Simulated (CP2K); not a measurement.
**Near-edge X-ray absorption of 2-pyrrolidone by TDDFT**

Wanted: line positions and strengths at the C K edge of 2-pyrrolidone.

Calculated with CP2K 2026.2; linear-response TDDFT with core-valence separation, all-electron GAPW.

Report form: the programs' logs are mostly left out.

## Step 1: Starting point

Bond lengths: O1–C2 1.218 Å, C2–C3 1.508 Å, C3–C4 1.526 Å, C4–C5 1.516 Å, C2–N6 1.380 Å, C5–N6 1.430 Å, C3–H7 1.094 Å, C3–H8 1.092 Å, C4–H9 1.097 Å, C4–H10 1.094 Å, C5–H11 1.095 Å, C5–H12 1.093 Å, N6–H13 1.013 Å. Angles: O1–C2–C3 126.6°, O1–C2–N6 125.3°, C3–C2–N6 108.1°, C2–C3–C4 102.8°, C2–C3–H7 108.9°, C2–C3–H8 111.1°, C4–C3–H7 111.5°, C4–C3–H8 111.8°, H7–C3–H8 110.5°, C3–C4–C5 103.7°, C3–C4–H9 109.4°, C3–C4–H10 113.0°, C5–C4–H9 109.8°, C5–C4–H10 113.0°.

## Step 2: Geometry

The start structure is a rough guess, built from the bonding pattern.

The input, run.inp:

```
&GLOBAL
  PROJECT mol
  RUN_TYPE GEO_OPT
  PRINT_LEVEL LOW
  PREFERRED_DIAG_LIBRARY SCALAPACK
&END GLOBAL
&MOTION
  &GEO_OPT
    OPTIMIZER BFGS
    MAX_ITER 60
    MAX_FORCE 6.0E-4
    MAX_DR 6.0E-3
    RMS_DR 3.0E-3
  &END GEO_OPT
&END MOTION
&FORCE_EVAL
  &DFT
    BASIS_SET_FILE_NAME BASIS_MOLOPT_UZH
    POTENTIAL_FILE_NAME POTENTIAL_UZH
    CHARGE 0
    &MGRID
      CUTOFF 320
      REL_CUTOFF 40
    &END MGRID
    &SCF
      EPS_SCF 1.0E-6
      MAX_SCF 60
    &END SCF
    &XC
      &XC_FUNCTIONAL PBE
      &END XC_FUNCTIONAL
    &END XC
  &END DFT
  &SUBSYS
    &CELL
      ABC 12 12 12
      PERIODIC XYZ
    &END CELL
    &TOPOLOGY
      &CENTER_COORDINATES
      &END CENTER_COORDINATES
    &END TOPOLOGY
    &COORD
      O     2.387900    0.919800   -0.162800
      C     1.243500    0.512900   -0.074000
      C     0.791300   -0.923200   -0.160800
      C    -0.659000   -0.851200    0.309900
      C    -1.085900    0.557000   -0.053700
      N     0.125000    1.307200    0.073000
      H     0.858500   -1.253700   -1.201600
      H     1.395200   -1.565900    0.483900
      H    -0.695000   -0.981800    1.398900
      H    -1.293100   -1.619300   -0.141500
      H    -1.425200    0.624500   -1.092100
      H    -1.851400    0.959300    0.614200
      H     0.208300    2.314400    0.006600
    &END COORD
    &KIND O
      BASIS_SET TZV2P-MOLOPT-PBE-GTH-q6
      POTENTIAL GTH-PBE-q6
    &END KIND
    &KIND C
      BASIS_SET TZV2P-MOLOPT-PBE-GTH-q4
      POTENTIAL GTH-PBE-q4
    &END KIND
    &KIND N
      BASIS_SET TZV2P-MOLOPT-PBE-GTH-q5
      POTENTIAL GTH-PBE-q5
    &END KIND
    &KIND H
      BASIS_SET TZV2P-MOLOPT-PBE-GTH-q1
      POTENTIAL GTH-PBE-q1
    &END KIND
  &END SUBSYS
&END FORCE_EVAL
```

On the command line:

```sh
> OMP_NUM_THREADS=2 cp2k.psmp -i run.inp -o run.out
```

It took 3.8 min on 2 threads of Arm Neoverse V2, shared host; peak memory 1 GiB; 6.4 min of CPU time.

The optimisation converged. Bond lengths (Å): O1–C2 1.231, C2–C3 1.532, C2–N6 1.378, C3–C4 1.537, C4–C5 1.546, C5–N6 1.459, C–H 1.095 to 1.104, N–H 1.015.

## Step 3: C K edge, PBEh(45%), aug-cc-pVDZ

One atom of each bonding pattern is excited: C2 (bonded to C, N and O), C3 (bonded to 2 C and 2 H), C4 (bonded to 2 C and 2 H) and C5 (bonded to C, N and 2 H).

The input, run.inp:

```
&GLOBAL
  PROJECT mol
  RUN_TYPE ENERGY
  PRINT_LEVEL LOW
  PREFERRED_DIAG_LIBRARY SCALAPACK
&END GLOBAL
&FORCE_EVAL
  &DFT
    BASIS_SET_FILE_NAME EMSL_BASIS_SETS
    POTENTIAL_FILE_NAME POTENTIAL
    AUTO_BASIS RI_XAS MEDIUM
    CHARGE 0
    &MGRID
      CUTOFF 300
      REL_CUTOFF 50
      NGRIDS 5
    &END MGRID
    &QS
      METHOD GAPW
    &END QS
    &POISSON
      PERIODIC NONE
      PSOLVER WAVELET
    &END POISSON
    &SCF
      SCF_GUESS ATOMIC
      EPS_SCF 1.0E-07
      MAX_SCF 60
    &END SCF
    &XC
      &XC_FUNCTIONAL
        &HYB_GGA_XC_PBEH
          _BETA 0.45
        &END HYB_GGA_XC_PBEH
      &END XC_FUNCTIONAL
      &HF
        FRACTION 0.45
        &MEMORY
          MAX_MEMORY 6000
        &END MEMORY
      &END HF
    &END XC
    &XAS_TDP
      &DONOR_STATES
        DEFINE_EXCITED BY_INDEX
        ATOM_LIST 2 3 4 5
        STATE_TYPES 1s 1s 1s 1s
        N_SEARCH 6
        LOCALIZE
      &END DONOR_STATES
      TAMM_DANCOFF T
      N_EXCITED 30
      GRID C 150 200
      &KERNEL
        RI_REGION 3
        &XC_FUNCTIONAL
          &HYB_GGA_XC_PBEH
            _BETA 0.45
          &END HYB_GGA_XC_PBEH
        &END XC_FUNCTIONAL
        &EXACT_EXCHANGE
          FRACTION 0.45
        &END EXACT_EXCHANGE
      &END KERNEL
    &END XAS_TDP
    &LOCALIZE
    &END LOCALIZE
  &END DFT
  &SUBSYS
    &CELL
      ABC 13 13 13
      PERIODIC NONE
    &END CELL
    &TOPOLOGY
      &CENTER_COORDINATES
      &END CENTER_COORDINATES
    &END TOPOLOGY
    &COORD
      O     2.435278    0.945063   -0.141295
      C     1.278149    0.530984   -0.079074
      C     0.804823   -0.924744   -0.131964
      C    -0.671006   -0.870311    0.293078
      C    -1.112337    0.572825   -0.044086
      N     0.145464    1.307612    0.035139
      H     0.931316   -1.276314   -1.167352
      H     1.436929   -1.553477    0.504460
      H    -0.755778   -1.032315    1.375838
      H    -1.300930   -1.615700   -0.206037
      H    -1.555050    0.636602   -1.052962
      H    -1.848181    0.963208    0.671779
      H     0.211322    2.316566   -0.057522
    &END COORD
    &KIND O
      BASIS_SET aug-cc-pVDZ
      POTENTIAL ALL
    &END KIND
    &KIND C
      BASIS_SET aug-cc-pVDZ
      POTENTIAL ALL
    &END KIND
    &KIND N
      BASIS_SET aug-cc-pVDZ
      POTENTIAL ALL
    &END KIND
    &KIND H
      BASIS_SET aug-cc-pVDZ
      POTENTIAL ALL
    &END KIND
  &END SUBSYS
&END FORCE_EVAL
```

It took 84 s on 2 threads; peak memory 2.1 GiB; 2.5 min of CPU time.

201 basis functions. The leading line of an atom is its first one with 35 % of the strongest within 2.5 eV of its lowest line over the strength cut. The first lines with a strength over 0.0015, states within 0.01 eV together:

```csv
atom,energy (eV),states,"strength, one atom"
"C2 (bonded to C, N and O)",283.26,1,0.0746
,288.37,1,0.0040
,288.99,1,0.0034
,289.15,1,0.0022
,289.39,1,0.0216
,289.75,1,0.0020
,289.88,1,0.0016
C3 (bonded to 2 C and 2 H),283.93,1,0.0061
,284.15,1,0.0069
,284.95,1,0.0106
,285.10,1,0.0036
,285.27,1,0.0017
,285.69,1,0.0032
,285.93,1,0.0077
C4 (bonded to 2 C and 2 H),284.04,1,0.0096
,284.49,1,0.0190
,285.12,1,0.0059
,285.32,1,0.0030
,285.82,1,0.0017
,286.24,1,0.0062
,286.46,1,0.0104
"C5 (bonded to C, N and 2 H)",284.80,1,0.0120
,285.39,1,0.0229
,285.62,1,0.0145
,286.73,1,0.0048
,286.97,1,0.0132
,287.06,1,0.0107
,287.14,1,0.0027
```

On this uncorrected scale the thresholds (GW2X ionisation energy less its shift, from the run below) lie at C2 288.8, C3 286.2, C4 286.4 and C5 287.2 eV; lines above them are discretised continuum.

Broadened with Gaussians of full width 0.5 eV, alike atoms added (oscillator strength per eV; rows of zeros left out):

```csv
E (eV),sum,C2,C3,C4
282.75,0.008,0.008,0.000,0.000
283.00,0.068,0.068,0.000,0.000
283.25,0.139,0.139,0.000,0.000
283.50,0.075,0.072,0.002,0.001
283.75,0.027,0.010,0.010,0.007
284.00,0.041,0.000,0.021,0.020
284.25,0.046,0.000,0.015,0.030
284.50,0.052,0.000,0.006,0.037
284.75,0.057,0.000,0.015,0.020
285.00,0.064,0.000,0.027,0.014
285.25,0.076,0.000,0.017,0.016
285.50,0.079,0.000,0.010,0.008
285.75,0.059,0.000,0.019,0.005
286.00,0.047,0.000,0.027,0.011
286.25,0.060,0.000,0.031,0.026
286.50,0.090,0.000,0.046,0.037
286.75,0.132,0.000,0.046,0.055
287.00,0.169,0.000,0.046,0.070
287.25,0.114,0.000,0.035,0.044
287.50,0.078,0.001,0.023,0.021
287.75,0.100,0.002,0.026,0.019
288.00,0.100,0.002,0.027,0.021
288.25,0.075,0.007,0.025,0.020
288.50,0.064,0.008,0.019,0.019
288.75,0.056,0.008,0.013,0.015
289.00,0.055,0.018,0.013,0.011
289.25,0.074,0.040,0.009,0.007
289.50,0.070,0.039,0.010,0.003
289.75,0.047,0.017,0.013,0.007
290.00,0.034,0.008,0.008,0.013
290.25,0.031,0.008,0.005,0.014
```

## Step 4: GW2X correction, C K edge

Changed: GW2X switched on. The orbitals of the earlier run with this functional and basis are copied in, so most of the SCF is skipped.

Changes to run.inp since step 3:

```diff
@@ -25,3 +25,3 @@
     &SCF
-      SCF_GUESS ATOMIC
+      SCF_GUESS RESTART
       EPS_SCF 1.0E-07
@@ -64,2 +64,4 @@
       &END KERNEL
+      &GW2X
+      &END GW2X
     &END XAS_TDP
```

The job ended after 38 s (2 threads; peak memory 2.3 GiB).

The closing ENERGY line (-284.901 Ha) differs from the SCF total energy (-286.371 Ha); it is printed after the GW2X step and isn't used here.

Against PBEh(45%) in aug-cc-pVDZ, the leading lines move by +6.36 eV (C2, to 289.62), +6.04 eV (C3, to 289.97), +6.03 eV (C4, to 290.07) and +6.11 eV (C5, to 290.91).

```csv
atom,GW2X shift (eV),core ionisation energy (eV),leading line (eV),term value (eV)
C2,6.36,295.13,289.62,5.51
C3,6.03,292.26,289.97,2.29
C4,6.03,292.40,290.07,2.33
C5,6.11,293.36,290.91,2.45
```

## Step 5: Another basis, C K edge

Changed: basis from aug-cc-pVDZ to 6-31G*.

Changes to run.inp since step 3:

```diff
@@ -93,3 +93,3 @@
     &KIND O
-      BASIS_SET aug-cc-pVDZ
+      BASIS_SET 6-31G*
       POTENTIAL ALL
@@ -97,3 +97,3 @@
     &KIND C
-      BASIS_SET aug-cc-pVDZ
+      BASIS_SET 6-31G*
       POTENTIAL ALL
@@ -101,3 +101,3 @@
     &KIND N
-      BASIS_SET aug-cc-pVDZ
+      BASIS_SET 6-31G*
       POTENTIAL ALL
@@ -105,3 +105,3 @@
     &KIND H
-      BASIS_SET aug-cc-pVDZ
+      BASIS_SET 6-31G*
       POTENTIAL ALL
```

It took 40 s on 2 threads; peak memory 1.2 GiB.

Against PBEh(45%) in aug-cc-pVDZ, the leading lines move by +0.14 eV (C2, to 283.40), +1.17 eV (C4, to 285.21) and +1.15 eV (C5, to 285.95). For C3 the rule picks another line of the list in the two runs, so no shift is given. The next line of C2 over the strength cut lies 5.74 eV higher, against 5.11.

```csv
atom,energy (eV),states,"strength, one atom"
"C2 (bonded to C, N and O)",283.40,1,0.0746
,289.14,1,0.0028
,289.83,1,0.0343
,290.00,1,0.0017
C3 (bonded to 2 C and 2 H),284.18,1,0.0045
,285.50,1,0.0201
,286.10,1,0.0342
,286.38,1,0.0368
C4 (bonded to 2 C and 2 H),285.21,1,0.0191
,285.36,1,0.0245
,285.79,1,0.0257
,286.73,1,0.0304
"C5 (bonded to C, N and 2 H)",285.95,1,0.0372
,286.16,1,0.0127
,286.44,1,0.0432
,286.75,1,0.0206
```

## Step 6: Full TDDFT, C K edge

Changed: the Tamm–Dancoff approximation dropped. The orbitals of the earlier run with this functional and basis are copied in, so most of the SCF is skipped.

Changes to run.inp since step 3:

```diff
@@ -25,3 +25,3 @@
     &SCF
-      SCF_GUESS ATOMIC
+      SCF_GUESS RESTART
       EPS_SCF 1.0E-07
@@ -50,3 +50,3 @@
       &END DONOR_STATES
-      TAMM_DANCOFF T
+      TAMM_DANCOFF F
       N_EXCITED 30
```

Wall time 36 s (2 threads); peak memory 2.1 GiB; 64 s of CPU time.

Against PBEh(45%) in aug-cc-pVDZ, the leading lines move by -0.01 eV (C2, to 283.25), 0.00 eV (C3, to 283.93), 0.00 eV (C4, to 284.04) and 0.00 eV (C5, to 284.80).

## Step 7: A changed run, C K edge

In this try the input is made faulty on purpose, to show what that does.

Changes to run.inp since step 3:

```diff
@@ -70,3 +70,3 @@
     &CELL
-      ABC 13 13 13
+      ABC 7 7 7
       PERIODIC NONE
```

The job ended after 59 s (2 threads; peak memory 1.6 GiB).

The input has a fault: the box is far too small for the diffuse states. Against PBEh(45%) in aug-cc-pVDZ, the leading lines move by 0.00 eV (C2, to 283.26), -0.03 eV (C4, to 284.01) and +0.12 eV (C5, to 284.92). For C3 the rule picks another line of the list in the two runs, so no shift is given. The next line of C2 over the strength cut lies 5.28 eV higher, against 5.11.

```csv
atom,energy (eV),states,"strength, one atom"
"C2 (bonded to C, N and O)",283.26,1,0.0733
,288.54,1,0.0034
,288.94,1,0.0042
,289.09,1,0.0023
C3 (bonded to 2 C and 2 H),283.86,1,0.0058
,284.16,1,0.0045
,284.55,1,0.0027
,284.96,1,0.0027
C4 (bonded to 2 C and 2 H),284.01,1,0.0090
,284.34,1,0.0089
,284.97,1,0.0024
,285.18,1,0.0049
"C5 (bonded to C, N and 2 H)",284.92,1,0.0105
,285.17,1,0.0120
,285.69,1,0.0149
,286.25,1,0.0173
```

## Step 8: The C K edge level by level

```csv
level,exact exchange (%),C2 (eV),C3 (eV),C4 (eV),C5 (eV)
PBEh(45%),45,283.26,283.93,284.04,284.80
PBEh(45%) + GW2X,45,289.62,289.97,290.07,290.91
```

Leading lines.

## Step 9: Results

```json
{
 "C 1s ionisation energy, PBEh(45%) + GW2X": "C2 295.13, C3 292.26, C4 292.40 and C5 293.36 eV",
 "C K edge, leading lines, PBEh(45%) + GW2X": "C2 289.62 eV, C3 289.97 eV, C4 290.07 eV and C5 290.91 eV"
}
```

**Reading.** At PBEh(45%) + GW2X the leading lines run from C2 (bonded to C, N and O) to C5 (bonded to C, N and 2 H) over 1.29 eV. Lines are vertical, at one geometry, with no vibrational structure. GW2X ionisation energies and lines can be off by 1 to 2 eV either way, and a good line position may hide errors that cancel. These values hold no scalar relativity, about 0.1 eV for C 1s. Rydberg lines, and the discretised continuum above threshold, depend on the basis and the box.

[Logs are printed without paths, hosts, clocks, repeated set-up lines and the standing remarks that a program may print on its own settings, such as how far it seeks lower states.]

[Hosts, paths, dates, database ids (printed as entryN), source tags and the programs' standing remarks are cut or masked in the printed files.]
